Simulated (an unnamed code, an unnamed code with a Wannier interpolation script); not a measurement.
## Settings in Wannier-interpolated G0W0: K2NaScF6 (Fm-3m)

Aim: vary the Wannier model and the GW settings for K2NaScF6 (Fm-3m) and see what the interpolated bands lose.

Main program and level: unnamed code; maximally localised Wannier functions, LDA, plane waves, PAW.

### Step 1. Starting point

The structure is cubic, space group Fm-3m (No. 225). The conventional cell has a = 8.472 Å, b = 8.472 Å, c = 8.472 Å, α = 90.00°, β = 90.00°, γ = 90.00°. Nearest to K lie 12 F at 3.00 Å. Nearest to Na lie 6 F at 2.25 Å. Sc has 6 F at 1.98 Å nearest. Nearest to F lie 1 Sc at 1.98 Å and 1 Na at 2.25 Å and 4 K at 3.00 Å. Farther neighbours and most contacts between anions are not listed.

The cell and positions come from the Crystallography Open Database and are kept as given unless a step says otherwise. The default PAW set here is soft_2. Its files were made with PBE.

### Step 2. Wannier model on 8×8×8

Localised functions give a small Hamiltonian that interpolates between mesh points at no cost.

The input, input.yaml:

```yaml
crystal:
  lattice:
    - [0.0, 4.23585, 4.23585]
    - [4.23585, 0.0, 4.23585]
    - [4.23585, 4.23585, 0.0]
  atoms:
    - { symbol: K, position: [0.25, 0.25, 0.25] }
    - { symbol: K, position: [0.75, 0.75, 0.75] }
    - { symbol: Na, position: [0.5, 0.5, 0.5] }
    - { symbol: Sc, position: [0.0, 0.0, 0.0] }
    - { symbol: F, position: [0.7658, 0.2342, 0.2342] }
    - { symbol: F, position: [0.2342, 0.7658, 0.2342] }
    - { symbol: F, position: [0.2342, 0.7658, 0.7658] }
    - { symbol: F, position: [0.7658, 0.2342, 0.7658] }
    - { symbol: F, position: [0.2342, 0.2342, 0.7658] }
    - { symbol: F, position: [0.7658, 0.7658, 0.2342] }
kpoints:
  mp_grid: { grid: [4, 4, 4] }
hamiltonian:
  xc: lda
scf:
  occupations: { method: fixed }
  n_extra_bands: 80
output:
  wannier:
    kmesh: [8, 8, 8]
    projections:
      - { species: F, l: p, shell: 2 }
      - { species: K, l: s, shell: 4 }
      - { species: Sc, l: d, shell: 3 }
    minimise: true
    write_hr: true
    seedname: w
    conv_tol: 1.0e-07
    max_iter: 4000
    disentanglement:
      window: [-1.3, 19.16]
      frozen_window: [-1.3, 10.81]
      conv_tol: 1.0e-08
```

Command:

```console
$ dft run input.yaml --threads 4 --pin off --max-ram 18432MiB --backend cpu --events-out ev --progress --plain --runs-dir out
```

Numbers of over 12 decimals in the logs are rounded to 6 here.

The log of the run:

```text
scf.n_extra_bands = 80 over 40 filled bands (N_el = 80.0): the run solves 120 bands
Engine: dft, aarch64-unknown-linux-gnu
Pseudopotentials: kind: paw
Pseudopotential: K, paw, valence charge 9, recommended cutoff 420 eV (normal), K.paw
Pseudopotential: Na, paw, valence charge 9, recommended cutoff 420 eV (normal), Na.paw
Pseudopotential: Sc, paw, valence charge 11, recommended cutoff 420 eV (normal), Sc.paw
Pseudopotential: F, paw, valence charge 7, recommended cutoff 420 eV (normal), F.paw
Functional definition: SPW92
  exchange = slater_x
  correlation = pw_c
Crystal: 10 atoms, lattice volume = 152.003 Å³
Basis set: ecut = 420 eV, 2975 PW (Γ)
Bands: 120, of which v1, the nominal top of the filled ones, is band 40 counted from 1 (39 counted from 0)
Symmetry: 48 space group operations
Space group: Fm-3m (ITA 225), of the structure as read, at distance tolerance 5.3e-5 Å
k-points: 8 of 64
Non-local potential: K, projectors of the file, l = 0: 3, l = 1: 2, l = 2: 2
Non-local potential: Na, projectors of the file, l = 0: 3, l = 1: 2, l = 2: 1
Non-local potential: Sc, projectors of the file, l = 0: 3, l = 1: 2, l = 2: 3, l = 3: 1
Non-local potential: F, projectors of the file, l = 0: 2, l = 1: 2, l = 2: 1
PAW form: soft (Blöchl's): semilocal exchange-correlation on the pseudo side does not see the compensation charge
PAW frozen core: K, regenerated for the run's functional, and the local potential with it (the file was generated under x = pbe(κ = 0.804, μ = 0.219515), c = pbe(β = 0.066725))
PAW frozen core: Na, regenerated for the run's functional, and the local potential with it (the file was generated under x = pbe(κ = 0.804, μ = 0.219515), c = pbe(β = 0.066725))
PAW frozen core: Sc, regenerated for the run's functional, and the local potential with it (the file was generated under x = pbe(κ = 0.804, μ = 0.219515), c = pbe(β = 0.066725))
PAW frozen core: F, regenerated for the run's functional, and the local potential with it (the file was generated under x = pbe(κ = 0.804, μ = 0.219515), c = pbe(β = 0.066725))
PAW one-centre angular grid: K, 110 points (default); XC on 64 Gauss nodes
PAW one-centre angular grid: Na, 110 points (default); XC on 64 Gauss nodes
PAW one-centre angular grid: Sc, 590 points (default); XC on 64 Gauss nodes
PAW one-centre angular grid: F, 110 points (default); XC on 64 Gauss nodes
Initial density: superposition of atomic densities (neutral atoms: chi_scale 0, normalization atom), corrected by the library's trained network
Initial wavefunctions: pseudopotential atomic-orbital guess
Functional: x = slater, c = lda
SCF iter   1: F=—  HF=-11327.406501 eV  |F-HF|=—  |Δ(HF+E_count)|=         —  Δρ=1.82e-2  dr2=3.65e-1  ethr=1.77e-3  ⟨swp⟩=4.1  Hψ=3441  notcnv=0  defer=611
preconditioner: auto → Resta (q_TF=auto, 2.451 Å⁻¹)  ε∞=1.7  [insulator: Δε(μ)=6.362 eV  Ē_g=32.042 eV  n_scr=26 (ndim 8)  ℏωp=26.3 eV  f_vac=0.102  ε∞_Penn≈1.7]
SCF iter   2: F=—  HF=-11327.317234 eV  |F-HF|=—  |Δ(HF+E_count)|=   8.93e-2  Δρ=8.29e-3  dr2=5.17e-2  ethr=4.56e-4  ⟨swp⟩=2.6  Hψ=1340  notcnv=0  defer=613
SCF iter   3: F=—  HF=-11327.302046 eV  |F-HF|=—  |Δ(HF+E_count)|=   1.52e-2  Δρ=2.05e-3  dr2=3.54e-3  ethr=6.47e-5  ⟨swp⟩=2.1  Hψ=626  notcnv=0  defer=613
SCF iter   4: F=—  HF=-11327.300937 eV  |F-HF|=—  |Δ(HF+E_count)|=   1.11e-3  Δρ=4.51e-4  dr2=1.63e-4  ethr=4.43e-6  ⟨swp⟩=3.0  Hψ=676  notcnv=0  defer=617
SCF iter   5: F=—  HF=-11327.300892 eV  |F-HF|=—  |Δ(HF+E_count)|=   4.49e-5  Δρ=4.05e-5  dr2=1.43e-6  ethr=2.03e-7  ⟨swp⟩=2.0  Hψ=662  notcnv=0  defer=602
SCF iter   6: F=—  HF=-11327.301020 eV  |F-HF|=—  |Δ(HF+E_count)|=   1.28e-4  Δρ=9.84e-6  dr2=6.06e-8  ethr=1.25e-10  ⟨swp⟩=12.4  Hψ=6904  notcnv=0
SCF iter   7: F=-11327.301020 eV  HF=-11327.301020 eV  |F-HF|=3.75e-10  |Δ(HF+E_count)|=   7.81e-8  Δρ=7.11e-7  dr2=4.43e-10  ethr=7.58e-11  ⟨swp⟩=1.1  Hψ=1677  notcnv=0
SCF 1 converged in 7 iterations: F = -11327.301020 eV  dr2 = 4.43e-10
[...]
NSCF: frozen V_eff on 32 k-points
the Wannier pass solved 32 of the 512 points of its mesh, and has the states at the others by symmetry: states obtained by the crystal's operations at points that were solved too leave a residual of 6.43e-13 eV (read by the count's bands and the next), within 5.56e-6 eV
SCF converged after 7 iterations
Free energy (F): -11327.301020 eV
Harris-Foulkes:  -11327.301020 eV  (|F-HF|=3.75e-10)
Internal energy: -11327.301020 eV  (E = F + TS)
E sigma→0 (E₀):  -11327.301020 eV
Fermi energy:    1.176247 eV
--- Per-component energies (eV) ---
  E_band       = -818.280084
  E_kinetic    = 2124.025720
  E_local      = -6989.498736  (includes V_loc(G=0)·N_el)
  E_nonlocal   = 682.455605
  E_hartree    = 2548.597853
  E_xc         = -878.577272
  E_vxc        = -1115.500767  (∫ρ·V_xc dr)
  E_paw        = -3762.864760  (= ΣΔE_a)
  E_vpaw       = -616.969726  (= ΣTr[D̂ρ^β])
  E_aug_tail   = 0.011889  (compensation charges beyond the density's cutoff)
  E_ewald      = -5053.091643
  E_core_change = 1.640323  (= ΣΔE_core)
  E_smearing   = -0.000000  (= −TS)
  E_closure    = -0.000000  (closes the sum)
  Σ components = -11327.301020   (vs F -11327.301020, Δ=0.00e0)
--- Band table (eV; the first three rows and the last of 8) ---
  k-point 0: bands = [... 36 lower, 0.9257, 1.1762, 1.1762, 1.1762, 7.8098, 8.5601, 8.5601, 8.5601, ... 76 higher]
  k-point 1: bands = [... 36 lower, 0.8811, 1.0703, 1.0703, 1.1131, 8.4513, 8.6073, 8.6073, 8.6109, ... 76 higher]
  k-point 2: bands = [... 36 lower, 0.8463, 0.9401, 0.9401, 1.0222, 8.6354, 8.6504, 8.6504, 9.9161, ... 76 higher]
  k-point 7: bands = [... 36 lower, 0.6688, 0.7228, 0.9995, 0.9995, 8.6735, 8.6735, 8.7283, 10.1992, ... 76 higher]
Wannier search: line search 1 of at most 4000: gauge-dependent spread (as the search counts it) 4.9479760 Å², largest recent change 2.2e0 Å² and fall left 5.0e-3 Å² against conv_tol 1.0e-7 Å², 0 stops escaped
```

The job ended after 62 s (4 threads of Arm Neoverse V1, shared host; peak memory 3.8 GiB; 3.3 min of CPU time).

The column dr2 measures how far the density is from self-consistency, as an energy; F and HF (Harris–Foulkes) agree once it is small.

Numbers from this step:

- gauge-invariant spread: 38.55 Å²
- diagonal spread: 0.09023 Å²
- off-diagonal spread: 4.805 Å²
- total spread: 43.45 Å²
- least projectability: 0.2599
- localisation steps: 32
- disentanglement steps: 96
- r.m.s. interpolation error: 0.002209 eV
- r.m.s. error near the gap: 0.002269 eV

Near the gap the model misses directly solved bands by 2.3 meV r.m.s. and by 50 meV at most in the window tested. This tests the starting bands, not the corrections carried with them.

### Step 3. Wannier model on 4×4×4

input.yaml: that of step 2 with these lines changed.

```diff
@@ -25,3 +25,3 @@
   wannier:
-    kmesh: [8, 8, 8]
+    kmesh: [4, 4, 4]
     projections:
```

The log of the run:

```text
[...]
Crystal: 10 atoms, lattice volume = 152.003 Å³
Basis set: ecut = 420 eV, 2975 PW (Γ)
Bands: 120, of which v1, the nominal top of the filled ones, is band 40 counted from 1 (39 counted from 0)
Symmetry: 48 space group operations
[...]
k-points: 8 of 64
[...]
SCF iter   1: F=—  HF=-11327.406501 eV  |F-HF|=—  |Δ(HF+E_count)|=         —  Δρ=1.82e-2  dr2=3.65e-1  ethr=1.77e-3  ⟨swp⟩=4.1  Hψ=3441  notcnv=0  defer=611
[...]
SCF iter   7: F=-11327.301020 eV  HF=-11327.301020 eV  |F-HF|=3.75e-10  |Δ(HF+E_count)|=   7.81e-8  Δρ=7.11e-7  dr2=4.43e-10  ethr=7.58e-11  ⟨swp⟩=1.1  Hψ=1677  notcnv=0
SCF 1 converged in 7 iterations: F = -11327.301020 eV  dr2 = 4.43e-10
[...]
NSCF: frozen V_eff on 11 k-points
[...]
SCF converged after 7 iterations
Free energy (F): -11327.301020 eV
[...]
Internal energy: -11327.301020 eV  (E = F + TS)
E sigma→0 (E₀):  -11327.301020 eV
Fermi energy:    1.176247 eV
[...]
--- Band table (eV; the first three rows and the last of 8) ---
  k-point 0: bands = [... 36 lower, 0.9257, 1.1762, 1.1762, 1.1762, 7.8098, 8.5601, 8.5601, 8.5601, ... 76 higher]
  k-point 1: bands = [... 36 lower, 0.8811, 1.0703, 1.0703, 1.1131, 8.4513, 8.6073, 8.6073, 8.6109, ... 76 higher]
  k-point 2: bands = [... 36 lower, 0.8463, 0.9401, 0.9401, 1.0222, 8.6354, 8.6504, 8.6504, 9.9161, ... 76 higher]
  k-point 7: bands = [... 36 lower, 0.6688, 0.7228, 0.9995, 0.9995, 8.6735, 8.6735, 8.7283, 10.1992, ... 76 higher]
[...]
```

Wall time 14 s (4 threads); peak memory 0.75 GiB; 49 s of CPU time.

Numbers from this step:

```yaml
gauge_invariant_spread: 33.67 Å²
diagonal_spread: 0.03935 Å²
off_diagonal_spread: 4.082 Å²
total_spread: 37.80 Å²
least_projectability: 0.2599
localisation_steps: 31
disentanglement_steps: 34
r_m_s_interpolation_error: 0.01266 eV
r_m_s_error_near_the_gap: 0.01300 eV
```

Near the gap the model misses directly solved bands by 13.0 meV r.m.s. and by 347 meV at most in the window tested. This tests the starting bands, not the corrections carried with them.

Frozen up to 9.63 eV; above it the model need not follow the bands. Electronic bands along the path, in eV, zero at the valence-band top; v1 is the highest filled band, c1 the lowest empty one:

```tsv
point	v4	v3	v2	v1	c1	c2	c3	c4
Γ	-0.25	0.00	0.00	0.00	6.63	7.38	7.38	7.38
halfway	-0.34	-0.18	-0.18	-0.01	7.42	7.46	7.46	7.47
X	-0.45	-0.36	-0.36	-0.01	7.45	7.55	7.55	8.83
halfway	-0.41	-0.41	-0.36	-0.03	7.45	7.55	7.55	8.88
U	-0.36	-0.36	-0.33	-0.09	7.47	7.53	7.54	8.93
jump to K	-0.36	-0.36	-0.33	-0.09	7.47	7.53	7.54	8.93
halfway	-0.31	-0.17	-0.13	-0.08	7.44	7.44	7.45	7.63
Γ	-0.25	0.00	0.00	0.00	6.63	7.38	7.38	7.38
halfway	-0.30	-0.11	-0.11	-0.06	7.28	7.43	7.43	7.43
L	-0.33	-0.24	-0.24	-0.15	7.46	7.47	7.47	8.74
halfway	-0.39	-0.30	-0.20	-0.17	7.48	7.48	7.51	8.89
W	-0.51	-0.45	-0.18	-0.18	7.50	7.50	7.55	9.02
halfway	-0.42	-0.41	-0.34	-0.06	7.46	7.54	7.55	8.92
X	-0.45	-0.36	-0.36	-0.01	7.45	7.55	7.55	8.83
```

The same for Kohn-Sham, solved directly:

```tsv
point	v4	v3	v2	v1	c1	c2	c3	c4
Γ	-0.25	0.00	0.00	0.00	6.63	7.38	7.38	7.38
X	-0.45	-0.36	-0.36	-0.01	7.45	7.55	7.55	8.83
U	-0.36	-0.36	-0.33	-0.09	7.47	7.53	7.54	8.98
K	-0.36	-0.36	-0.33	-0.09	7.47	7.53	7.54	8.98
Γ	-0.25	0.00	0.00	0.00	6.63	7.38	7.38	7.38
L	-0.33	-0.24	-0.24	-0.15	7.46	7.47	7.47	8.74
W	-0.51	-0.45	-0.18	-0.18	7.50	7.50	7.55	9.02
X	-0.45	-0.36	-0.36	-0.01	7.45	7.55	7.55	8.83
```

### Step 4. A faulty Wannier input

input.yaml: that of step 3 with these lines changed.

```diff
@@ -36,4 +36,4 @@
     disentanglement:
-      window: [-1.3, 19.16]
-      frozen_window: [-1.3, 10.81]
+      window: [-1.3, 7.81]
+      frozen_window: [-1.3, 7.61]
       conv_tol: 1.0e-08
```

The log of the run:

```text
scf.n_extra_bands = 80 over 40 filled bands (N_el = 80.0): the run solves 120 bands
Engine: dft, aarch64-unknown-linux-gnu
Pseudopotentials: kind: paw
Pseudopotential: K, paw, valence charge 9, recommended cutoff 420 eV (normal), K.paw
Pseudopotential: Na, paw, valence charge 9, recommended cutoff 420 eV (normal), Na.paw
Pseudopotential: Sc, paw, valence charge 11, recommended cutoff 420 eV (normal), Sc.paw
Pseudopotential: F, paw, valence charge 7, recommended cutoff 420 eV (normal), F.paw
Functional definition: SPW92
  exchange = slater_x
  correlation = pw_c
Crystal: 10 atoms, lattice volume = 152.003 Å³
Basis set: ecut = 420 eV, 2975 PW (Γ)
Bands: 120, of which v1, the nominal top of the filled ones, is band 40 counted from 1 (39 counted from 0)
Symmetry: 48 space group operations
Space group: Fm-3m (ITA 225), of the structure as read, at distance tolerance 5.3e-5 Å
k-points: 8 of 64
Non-local potential: K, projectors of the file, l = 0: 3, l = 1: 2, l = 2: 2
Non-local potential: Na, projectors of the file, l = 0: 3, l = 1: 2, l = 2: 1
Non-local potential: Sc, projectors of the file, l = 0: 3, l = 1: 2, l = 2: 3, l = 3: 1
Non-local potential: F, projectors of the file, l = 0: 2, l = 1: 2, l = 2: 1
PAW form: soft (Blöchl's): semilocal exchange-correlation on the pseudo side does not see the compensation charge
PAW frozen core: K, regenerated for the run's functional, and the local potential with it (the file was generated under x = pbe(κ = 0.804, μ = 0.219515), c = pbe(β = 0.066725))
[...]
NSCF: frozen V_eff on 11 k-points
the Wannier pass solved 11 of the 64 points of its mesh, and has the states at the others by symmetry: states obtained by the crystal's operations at points that were solved too leave a residual of 6.45e-13 eV (read by the count's bands and the next), within 6.67e-6 eV
SCF converged after 7 iterations
Free energy (F): -11327.301020 eV
Harris-Foulkes:  -11327.301020 eV  (|F-HF|=3.75e-10)
Internal energy: -11327.301020 eV  (E = F + TS)
E sigma→0 (E₀):  -11327.301020 eV
Fermi energy:    1.176247 eV
--- Per-component energies (eV) ---
  E_band       = -818.280084
  E_kinetic    = 2124.025720
  E_local      = -6989.498736  (includes V_loc(G=0)·N_el)
  E_nonlocal   = 682.455605
  E_hartree    = 2548.597853
  E_xc         = -878.577272
  E_vxc        = -1115.500767  (∫ρ·V_xc dr)
  E_paw        = -3762.864760  (= ΣΔE_a)
  E_vpaw       = -616.969726  (= ΣTr[D̂ρ^β])
  E_aug_tail   = 0.011889  (compensation charges beyond the density's cutoff)
  E_ewald      = -5053.091643
  E_core_change = 1.640323  (= ΣΔE_core)
  E_smearing   = -0.000000  (= −TS)
  E_closure    = -0.000000  (closes the sum)
  Σ components = -11327.301020   (vs F -11327.301020, Δ=0.00e0)
--- Band table (eV; the first three rows and the last of 8) ---
  k-point 0: bands = [... 36 lower, 0.9257, 1.1762, 1.1762, 1.1762, 7.8098, 8.5601, 8.5601, 8.5601, ... 76 higher]
  k-point 1: bands = [... 36 lower, 0.8811, 1.0703, 1.0703, 1.1131, 8.4513, 8.6073, 8.6073, 8.6109, ... 76 higher]
  k-point 2: bands = [... 36 lower, 0.8463, 0.9401, 0.9401, 1.0222, 8.6354, 8.6504, 8.6504, 9.9161, ... 76 higher]
  k-point 7: bands = [... 36 lower, 0.6688, 0.7228, 0.9995, 0.9995, 8.6735, 8.6735, 8.7283, 10.1992, ... 76 higher]
Error: output.wannier: at mesh point 0 (counted from 0) output.wannier.disentanglement.window holds 19 states for 25 functions, beside 0 of inner shells that are left out. Raise the window's top, and output.wannier.disentanglement.top_band where it is typed. No Wannier file is written
```

Elapsed: 11 s, on 4 threads; peak memory 0.73 GiB.

The self-consistent loop converged; the step after it was not made. The program's words: output.wannier: at mesh point 0 (counted from 0) output.wannier.disentanglement.window holds 19 states for 25 functions, beside 0 of inner shells that are left out. Raise the window's top, and output.wannier.disentanglement.top_band where it is typed. No Wannier file is written

The fault put into this input: an outer window with too few states.

(Continued in part 2 of 2.)

[Paths, hosts, dates, memory and timing lines, banners, echoed tables and standing remarks are left out of the program output.]

[Logs are printed without paths, hosts, clocks, repeated set-up lines and the standing remarks that a program may print on its own settings, such as how far it seeks lower states.]

[Runs of the session that timed out or met a known fault of the program may be left out.]

[Hosts, paths, dates, database ids (printed as entryN), source tags and the programs' standing remarks are cut or masked in the printed files.]
